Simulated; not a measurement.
## MoS2 (2H monolayer): band edges against the vacuum level

Aim: where the band edges of MoS2 (2H monolayer) lie below the vacuum, level by level.

Program: an electronic-structure code. Level of theory: density functionals and G0W0, plane waves, PAW, Coulomb interaction cut off across the vacuum. Results are calculated unless marked as measured.

## Step 1: Set-up

The cell holds 3 atoms: 1 Mo and 2 S. Cell: a = 3.117 Å, b = 3.117 Å, c = 29.500 Å, α = 90.0°, β = 90.0°, γ = 120.0°. Vacuum lies along c.

The structure was relaxed with PBEsol-D3(BJ). The runs that relaxed it are not among those shown. The default PAW set here is soft_1. Its files were made with PBE; for other functionals the partial waves and projectors stay those of PBE. The Coulomb interaction is cut off across the vacuum.

## Step 2: PBEsol, 9×9×1 mesh

Levels along a band path, at the cheap level, show where the edges lie and whether the meshes to come will hold them.

This step: DFT, PBEsol, plane waves, PAW.

Contents of input.yaml:

```yaml
crystal:
  lattice:
    - [3.1168032804, 0.0, 0.0]
    - [-1.5584016402, 2.6992308194, 0.0]
    - [0.0, 0.0, 29.5]
  atoms:
    - { symbol: Mo, position: [0.3333333333, 0.6666666667, 0.5] }
    - { symbol: S, position: [0.6666666667, 0.3333333333, 0.5530291755] }
    - { symbol: S, position: [0.6666666667, 0.3333333333, 0.4469708245] }
  periodic: [true, true, false]
kpoints:
  mp_grid: { grid: [9, 9, 1] }
  band_path:
    path:
      - [0, 0, 0]
      - [0.5, 0, 0]
      - [0.3333333333333, 0.3333333333333, 0]
      - [0, 0, 0]
    npoints: 10
hamiltonian:
  xc: pbesol
  pseudopotentials: { kind: paw, paw: { folder: "./paw" } }
scf:
  occupations: { method: fermi_dirac, width: 0.02 }
  n_extra_bands: 5
output:
  eigenvalues: true
  write_density: true
  write_potential: true
  elf: true
  volumetric_format: npy
```

On the command line:

```bash
> dft run input.yaml --threads 3 --pin off --max-ram 92160MiB --backend cuda --events-out ev --progress --plain --runs-dir out --devices 1 --max-vram 13GiB
```

Numbers of over 12 decimals in the logs are rounded to 6 here.

Output:

```text
Warning: <dir> the record states the generating functional pbe (its physics header spells it `PBE`), which answers neither for hamiltonian.xc's functional nor for the pbesol family's — results may be inconsistent (PPs are generated against a specific XC)
Warning: <dir> the record states the generating functional pbe (its physics header spells it `PBE`), which answers neither for hamiltonian.xc's functional nor for the pbesol family's — results may be inconsistent (PPs are generated against a specific XC)
scf.n_extra_bands = 5 over 13 filled bands (N_el = 26.0): the run solves 18 bands
GPUs: using 1 of 1 available (devices: 1).
Engine: dft, x86_64-unknown-linux-gnu
Pseudopotentials: kind: paw
Pseudopotential: Mo, paw, valence charge 14, recommended cutoff 420 eV (normal), <dir>
Pseudopotential: S, paw, valence charge 6, recommended cutoff 420 eV (normal), <dir>
Functional definition: PBEsol
  exchange = pbesol_x
  correlation = pbesol_c
device memory: the entry about to start is reckoned to put 1.6 GiB on a device that reports 71.5 GiB free (of which the cap on the GPU budget leaves the run 13.0 GiB)
GPU FFT provider: cuFFT
GPU libraries: cuBLAS 13.8.2, cuFFT 12.4.0, cuSOLVER 12.3.4
Crystal: 3 atoms, lattice volume = 248.183 Å³
Basis set: ecut = 420 eV, 4803 PW (Γ)
Bands: 18, of which v1, the nominal top of the filled ones, is band 13 counted from 1 (12 counted from 0)
Symmetry: 12 space group operations
Space group: P-6m2 (ITA 187), of the structure as read, at distance tolerance 6.3e-5 Å
k-points: 12 of 81 (time reversal used)
Non-local potential: Mo, projectors of the file, l = 0: 3, l = 1: 2, l = 2: 2, l = 3: 1
Non-local potential: S, projectors of the file, l = 0: 2, l = 1: 2, l = 2: 1
PAW form: soft (Blöchl's): semilocal exchange-correlation on the pseudo side does not see the compensation charge
PAW frozen core: Mo, regenerated for the run's functional, and the local potential with it (the file was generated under x = pbe(κ = 0.804, μ = 0.219515), c = pbe(β = 0.066725))
PAW frozen core: S, regenerated for the run's functional, and the local potential with it (the file was generated under x = pbe(κ = 0.804, μ = 0.219515), c = pbe(β = 0.066725))
PAW one-centre angular grid: Mo, 590 points (default); XC on 64 Gauss nodes
PAW one-centre angular grid: S, 110 points (default); XC on 64 Gauss nodes
Initial density: superposition of atomic densities (neutral atoms: chi_scale 0, normalization atom)
Initial wavefunctions: pseudopotential atomic-orbital guess
GPU buffer pool allocated for 115200 grid points (all kernels)
GPU transforms: local potential and band sums: pruned to the plane-wave sphere, on 24×24×200
Functional: x = pbesol(κ = 0.804, μ = 0.123457), c = pbesol(β = 0.046)
SCF iter   1: F=—  HF=-6671.561703 eV  |F-HF|=—  |Δ(HF+E_count)|=         —  Δρ=3.95e-2  dr2=5.54e0  ethr=3.10e-3  ⟨swp⟩=20.1  Hψ=2666  notcnv=0
preconditioner: auto → none  [insulator: Δε(μ)=1.928 eV  Ē_g=9.766 eV  σ=0.020 eV  W_gap=1.00  n_scr=16 (ndim 8)  ℏωp=10.0 eV  f_vac=0.756  D(μ)=0.00/eV (n_scr^D=0)  ε∞_Penn≈2.0]
SCF iter   2: F=—  HF=-6672.385023 eV  |F-HF|=—  |Δ(HF+E_count)|=   8.23e-1  Δρ=4.92e-2  dr2=1.71e1  ethr=3.10e-3  ⟨swp⟩=5.6  Hψ=858  notcnv=0  defer=12  recentre
SCF iter   3: F=—  HF=-6670.484502 eV  |F-HF|=—  |Δ(HF+E_count)|=    1.90e0  Δρ=2.05e-2  dr2=1.64e0  ethr=3.10e-3  ⟨swp⟩=5.4  Hψ=755  notcnv=0
SCF iter   4: F=—  HF=-6670.176254 eV  |F-HF|=—  |Δ(HF+E_count)|=   3.08e-1  Δρ=5.59e-3  dr2=3.47e-2  ethr=3.10e-3  ⟨swp⟩=4.0  Hψ=595  notcnv=0  defer=12
SCF iter   5: F=—  HF=-6670.172912 eV  |F-HF|=—  |Δ(HF+E_count)|=   3.34e-3  Δρ=2.24e-3  dr2=1.98e-2  ethr=1.33e-4  ⟨swp⟩=3.7  Hψ=560  notcnv=0  defer=12
SCF iter   6: F=—  HF=-6670.168767 eV  |F-HF|=—  |Δ(HF+E_count)|=   4.15e-3  Δρ=3.15e-4  dr2=1.48e-4  ethr=7.61e-5  ⟨swp⟩=3.6  Hψ=451  notcnv=0  defer=12
SCF iter   7: F=—  HF=-6670.168703 eV  |F-HF|=—  |Δ(HF+E_count)|=   6.37e-5  Δρ=5.33e-5  dr2=1.66e-5  ethr=5.67e-7  ⟨swp⟩=3.9  Hψ=554  notcnv=0  defer=12
SCF iter   8: F=—  HF=-6670.168725 eV  |F-HF|=—  |Δ(HF+E_count)|=   2.16e-5  Δρ=1.41e-5  dr2=2.80e-7  ethr=6.39e-8  ⟨swp⟩=3.2  Hψ=413  notcnv=0  defer=12
SCF iter   9: F=-6670.168725 eV  HF=-6670.168725 eV  |F-HF|=4.64e-8  |Δ(HF+E_count)|=   1.33e-7  Δρ=3.16e-6  dr2=5.39e-8  ethr=3.85e-10  ⟨swp⟩=17.7  Hψ=1207  notcnv=0
SCF 1 converged in 9 iterations: F = -6670.168725 eV  dr2 = 5.39e-8
[...]
device memory: the entry about to start is reckoned to put 1.5 GiB on a device that reports 71.3 GiB free (of which the cap on the GPU budget leaves the run 13.0 GiB)
NSCF: frozen V_eff on 31 k-points, pencils in batches of 32, up to order 80
WARN: The output density's exchange-correlation potential varies sharply where the density is thin. Do not read a vacuum level from v_tot or v_xc, or from such a field of the output density. On a cell that repeats whose density bears no net charge and no dipole along the vacuum's axis use v_es (v_loc + v_h of the components); under efield.dipole_correction with no amplitude use v_es + v_field, which holds any externa [...]
SCF converged after 9 iterations
Free energy (F): -6670.168725 eV
Harris-Foulkes:  -6670.168725 eV  (|F-HF|=4.64e-8)
Internal energy: -6670.168725 eV  (E = F + TS)
E sigma→0 (E₀):  -6670.168725 eV
Fermi energy:    -4.988341 eV
--- Per-component energies (eV) ---
  E_band       = -576.443542
  E_kinetic    = 635.943887
  E_local      = -45013.992909  (includes V_loc(G=0)·N_el)
  E_nonlocal   = 219.147856
  E_hartree    = 22074.082287
  E_xc         = -352.321865
  E_vxc        = -385.793426  (∫ρ·V_xc dr)
  E_paw        = -4338.700501  (= ΣΔE_a)
  E_vpaw       = -179.935563  (= ΣTr[D̂ρ^β])
  E_aug_tail   = 0.000041  (compensation charges beyond the density's cutoff)
  E_ewald      = 20105.339281
  E_core_change = 0.333199  (= ΣΔE_core)
  E_smearing   = -0.000000  (= −TS)
  E_closure    = 0.000000  (closes the sum)
  Σ components = -6670.168725   (vs F -6670.168725, Δ=0.00e0)
--- Band table (eV; the first three rows and the last of 12) ---
  k-point 0: bands = [... 9 lower, -7.8751, -7.3522, -7.3522, -6.1022, -2.9846, -2.9846, -2.7229, -2.7229, ... 1 higher]
  k-point 1: bands = [... 9 lower, -8.3197, -7.6531, -7.0169, -6.1762, -3.2442, -3.1996, -2.9401, -2.6618, ... 1 higher]
  k-point 2: bands = [... 9 lower, -8.2601, -7.7789, -7.1946, -6.6077, -3.7531, -3.3444, -3.0274, -2.0576, ... 1 higher]
  k-point 11: bands = [... 9 lower, -9.5140, -8.9433, -8.1767, -5.9359, -4.0396, -2.9303, -2.1766, -0.7007, ... 1 higher]
```

Elapsed: 18 s, on 1 × NVIDIA H100 80GB HBM3 (shared by 6 runs) with 3 threads of AMD EPYC 7R13 (Zen 3), shared host; peak memory 0.93 GiB; 3.4 s of CPU time.

In the SCF lines HF is the Harris–Foulkes energy and dr2 the Hartree energy of the density residual, in eV; the loop may stop once dr2 is under the threshold and the program's other checks hold. Hψ counts applications of the Hamiltonian.

This step gave:

```yaml
filled_bands: 13
gap: 1.896 eV
valence_top_at: K
conduction_bottom_at: K
least_direct_gap: 1.896 eV
cell_height: 29.5 Å
thickness_between_outer_atoms: 3.129 Å
ionisation_potential_top_face: 5.936 eV
electron_affinity_top_face: 4.040 eV
```

The gap is direct, at (0.333, 0.333, 0.000).

Table of planar mean of the electrostatic potential energy by height above the sheet's middle:

```csv
height above the sheet's middle (Å),planar mean of the electrostatic potential energy (eV)
-5.0,-0.00135
-4.5,-0.00574
-4.0,-0.0252
-3.5,-0.119
-3.0,-0.576
-2.5,-2.80
-2.0,-11.1
-1.5,-14.9
-1.0,-12.8
-0.5,-17.9
0.0,-24.5
0.5,-17.9
1.0,-12.8
1.5,-14.9
2.0,-11.1
2.5,-2.80
3.0,-0.576
3.5,-0.119
4.0,-0.0252
4.5,-0.00574
5.0,-0.00135
```

## Step 3: HSE06, 9×9×1 mesh

The screened hybrid is the usual rung above semilocal functionals: a quarter of exact exchange, cut off beyond a few ångström.

This step: DFT, HSE06, plane waves, PAW.

input.yaml, the sections that differ from step 2:

```yaml
kpoints:
  mp_grid: { grid: [9, 9, 1] }
  band_path:
    path: [[0.0, 0.0, 0.0], [0.5, 0.0, 0.0], [0.3333333333, 0.3333333333, 0.0]]
    npoints: 1
hamiltonian:
  xc: hse06
  pseudopotentials: { kind: paw, paw: { folder: "./paw" } }
scf:
  occupations: { method: fixed }
  n_extra_bands: 5
# crystal, output: as in step 2
```

Output:

```text
[...]
GPUs: using 1 of 1 available (devices: 1).
[...]
davidson cushion auto → on  (no smearing: the cushion is to keep the highest requested band from converging to the state above it; pin scf.eigensolver.cushion to override)
[...]
GPU FFT provider: cuFFT
GPU libraries: cuBLAS 13.8.2, cuFFT 12.4.0, cuSOLVER 12.3.4
Crystal: 3 atoms, lattice volume = 248.183 Å³
Basis set: ecut = 420 eV, 4803 PW (Γ)
Bands: 18, of which v1, the nominal top of the filled ones, is band 13 counted from 1 (12 counted from 0)
[... 1 set-up line left out ...]
[...]
k-points: 12 of 81 (time reversal used)
[...]
GPU buffer pool allocated for 115200 grid points (all kernels)
[...]
iter 1 solved again at ethr=2.28e-2 eV; its pass at ethr=1.00e-1 eV (dr2=5.92e0 eV) is discarded
[...]
NSCF: frozen V_eff on 3 k-points
[...]
hybrid SCF converged: 2 outer / 8 inner (+7 warm-up), last move |dexx| = 3.63e-7 eV, tail = 2.02e-7 eV
Stability not checked: this state was not tested for a lower state beside it, because the functional holds exact exchange (a hybrid, or Hartree-Fock), whose exchange loop this test does not read (fock_operator; see scf.lower_state_search)
Free energy (F): -6765.854253 eV
Frozen-core exchange: fock
[...]
Internal energy: -6765.854253 eV  (E = F + TS)
E sigma→0 (E₀):  -6765.854253 eV
Fermi energy:    -6.319032 eV
[...]
--- Band table (eV; the first three rows and the last of 12) ---
  k-point 0: bands = [... 9 lower, -8.6232, -7.9342, -7.9342, -6.5502, -2.6316, -2.6316, -2.3893, -2.3893, ... 1 higher]
  k-point 1: bands = [... 9 lower, -9.0999, -8.2710, -7.6490, -6.6449, -2.9507, -2.8403, -2.6330, -2.2722, ... 1 higher]
  k-point 2: bands = [... 9 lower, -8.9587, -8.4998, -7.8797, -7.1291, -3.5028, -3.0808, -2.6391, -1.5944, ... 1 higher]
  k-point 11: bands = [... 9 lower, -10.4762, -9.7584, -9.0069, -6.3190, -3.9258, -2.5037, -1.7700, -0.0590, ... 1 higher]
  the weakly bound empty levels are not read free of the cell's end (exact_exchange)
```

Elapsed: 42 s, on 1 × NVIDIA H100 80GB HBM3 (shared by 6 runs) with 3 threads; peak memory 1.5 GiB; 22 s of CPU time.

Numbers from this step:

```
gap                             : 2.393 eV
valence top at                  : K
conduction bottom at            : K
least direct gap                : 2.393 eV
cell height                     : 29.5 Å
thickness between outer atoms   : 3.129 Å
ionisation potential (top face) : 6.319 eV
electron affinity (top face)    : 3.926 eV
exact-exchange fraction         : 0.25
```

The gap stands +0.50 eV against PBEsol.

## Step 4: G0W0@PBEsol, 212 bands, 9×9×1 mesh

G0W0 replaces the xc potential by the self-energy, built once from these orbitals. Only a window of levels is corrected, while the sums run over the empty bands that the input names.

This step: G0W0 on PBEsol, plane waves, PAW.

Contents of input.yaml:

```yaml
crystal:
  lattice:
    - [3.1168032804, 0.0, 0.0]
    - [-1.5584016402, 2.6992308194, 0.0]
    - [0.0, 0.0, 29.5]
  atoms:
    - { symbol: Mo, position: [0.3333333333, 0.6666666667, 0.5] }
    - { symbol: S, position: [0.6666666667, 0.3333333333, 0.5530291755] }
    - { symbol: S, position: [0.6666666667, 0.3333333333, 0.4469708245] }
  periodic: [true, true, false]
kpoints:
  mp_grid: { grid: [9, 9, 1] }
hamiltonian:
  xc: pbesol
  pseudopotentials: { kind: paw, paw: { folder: "./paw" } }
scf:
  occupations: { method: fixed }
gw:
  n_empty_bands: 199
  ecut_chi: 50
  qp_bands: [v2, c2]
  qp_kpoints: band_edges
  screening: { model: contour_deformation }
```

Output:

```text
[...]
GPUs: using 1 of 1 available (devices: 1).
[...]
GPU FFT provider: cuFFT
GPU libraries: cuBLAS 13.8.2, cuFFT 12.4.0, cuSOLVER 12.3.4
Crystal: 3 atoms, lattice volume = 248.183 Å³
Basis set: ecut = 420 eV, 4803 PW (Γ)
Bands: 17, of which v1, the nominal top of the filled ones, is band 13 counted from 1 (12 counted from 0)
[... 1 set-up line left out ...]
[...]
1    15     -3.1997   -13.7372    -3.8413   -18.6080  0.7369    -2.1388    -2.1702  root
[...]
11    12     -8.1767   -19.9787     2.9636   -16.9128  0.6966    -8.2794    -8.2790  root
    11    13     -5.9360   -19.2345     0.6519   -18.8729  0.7329    -5.6471    -5.6458  root
    11    14     -4.0397   -16.1570    -3.4414   -20.6817  0.7310    -2.9246    -2.9564  root
    11    15     -2.9303   -12.5241    -4.1402   -17.6769  0.7344    -1.8848    -1.9177  root
[key lines of the parts left out:]
SCF converged after 10 iterations
Free energy (F): -6670.168725 eV
Fermi energy:    -5.935995 eV
```

The job ended after 25 s (1 × NVIDIA H100 80GB HBM3 (shared by 6 runs) with 3 threads; peak memory 1.4 GiB; 20 s of CPU time).

This step gave:

* bands summed: 212
* plane waves in the screening matrix: 197
* G0W0 gap on the mesh: 2.623 eV
* k of the valence top: 0.3333, 0.3333, 0
* k of the conduction bottom: 0.1111, 0.2222, 0
* starting gap on the mesh: 1.896 eV
* least direct G0W0 gap on the computed points: 2.689 eV

The gap on the mesh goes from 1.90 eV to 2.62 eV, a correction of +0.73 eV, though a band edge has moved to another state.

## Step 5: G0W0@PBEsol, 494 bands, 9×9×1 mesh

Another rung: the empty bands reach about as high as the screening cutoff, so the two stay in balance.

input.yaml: that of step 4 with these lines changed.

```diff
@@ -17,5 +17,6 @@
   occupations: { method: fixed }
+  convergence: { dr2_threshold: 1.0e-10 }
 gw:
-  n_empty_bands: 199
-  ecut_chi: 50
+  n_empty_bands: 481
+  ecut_chi: 90.0
   qp_bands: [v2, c2]
```

Output:

```text
[...]
GPUs: using 1 of 1 available (devices: 1).
[...]
GPU FFT provider: cuFFT
GPU libraries: cuBLAS 13.8.2, cuFFT 12.4.0, cuSOLVER 12.3.4
Crystal: 3 atoms, lattice volume = 248.183 Å³
Basis set: ecut = 420 eV, 4803 PW (Γ)
Bands: 17, of which v1, the nominal top of the filled ones, is band 13 counted from 1 (12 counted from 0)
[... 1 set-up line left out ...]
[...]
1    15     -3.1997   -13.7372    -4.1276   -18.6080  0.7311    -2.4416    -2.4565  root
[...]
11    12     -8.1767   -19.9787     2.6890   -16.9128  0.6917    -8.5591    -8.5536  root
    11    13     -5.9361   -19.2346     0.3658   -18.8729  0.7274    -5.9319    -5.9319  root
    11    14     -4.0398   -16.1570    -3.7411   -20.6817  0.7243    -3.2414    -3.2562  root
    11    15     -2.9303   -12.5242    -4.3836   -17.6770  0.7296    -2.1436    -2.1612  root
[key lines of the parts left out:]
SCF converged after 12 iterations
Free energy (F): -6670.168725 eV
Fermi energy:    -5.936074 eV
```

Run time: 59 s. Hardware: 1 × NVIDIA H100 80GB HBM3 (shared by 6 runs) with 3 threads; peak memory 2.1 GiB.

This step gave:

| Quantity | Value |
| --- | --- |
| bands summed | 494 |
| plane waves in the screening matrix | 519 |
| G0W0 gap on the mesh | 2.648 eV |
| k of the valence top | 0.3333, 0.3333, 0 |
| k of the conduction bottom | 0.1111, 0.2222, 0 |
| starting gap on the mesh | 1.896 eV |
| least direct G0W0 gap on the computed points | 2.676 eV |

Against the run with 9×9×1 mesh, 199 empty bands, screening to 50 eV, the gap moves by +0.02 eV.

## Step 6: Edges on one scale

Energies in eV below the vacuum level of the top face. Times are wall times on 1 × NVIDIA H100 80GB HBM3 (shared by 6 runs) with 3 threads of AMD EPYC 7R13 (Zen 3), shared host, good to a factor of about two.

```csv
level,mesh,ionisation potential,electron affinity,difference,time
PBEsol,9×9×1,5.94,4.04,1.90,18 s
HSE06,9×9×1,6.32,3.93,2.39,42 s
"G0W0@PBEsol, 212 bands",9×9×1,5.65,3.02,2.62,25 s
"G0W0@PBEsol, 494 bands",9×9×1,5.93,3.28,2.65,59 s
```

## Step 7: Outcome

| Quantity | Value |
| --- | --- |
| PBEsol | IP 5.94 eV, EA 4.04 eV |
| HSE06 | IP 6.32 eV, EA 3.93 eV |
| G0W0@PBEsol, 494 bands (short of the band limit) | IP 5.93 eV, EA 3.28 eV |
| estimated G0W0 limit | IP 6.15 eV, EA 3.48 eV |
| known limits | not at the basis limit; coarse mesh for a sheet; no spin-orbit coupling |

From 212 to 494 bands the ionisation potential grows by +0.29 eV while the gap changes by +0.02 eV. A line in one over the bands estimates limits of 6.15 eV and 3.48 eV. Absolute G0W0 levels, the valence edge above all, usually converge more slowly with bands than the gap, and all values hold for this one mesh. The mesh in the plane is coarse for a sheet; gap and any exciton binding can still move on denser ones. The many-body steps are scalar-relativistic: spin-orbit coupling is not in them.

[Paths, hosts, dates, memory and timing lines, banners, echoed tables and standing remarks are left out of the program output.]

[Logs are printed without paths, hosts, clocks, repeated set-up lines and the standing remarks that a program may print on its own settings, such as how far it seeks lower states.]

[Runs of the session that timed out or met a known fault of the program may be left out.]

[Cells called generated may have been cut or substituted from an entry of the Crystallography Open Database or the Materials Project.]

[Hosts, paths, dates, database ids (printed as entryN), source tags and the programs' standing remarks are cut or masked in the printed files.]
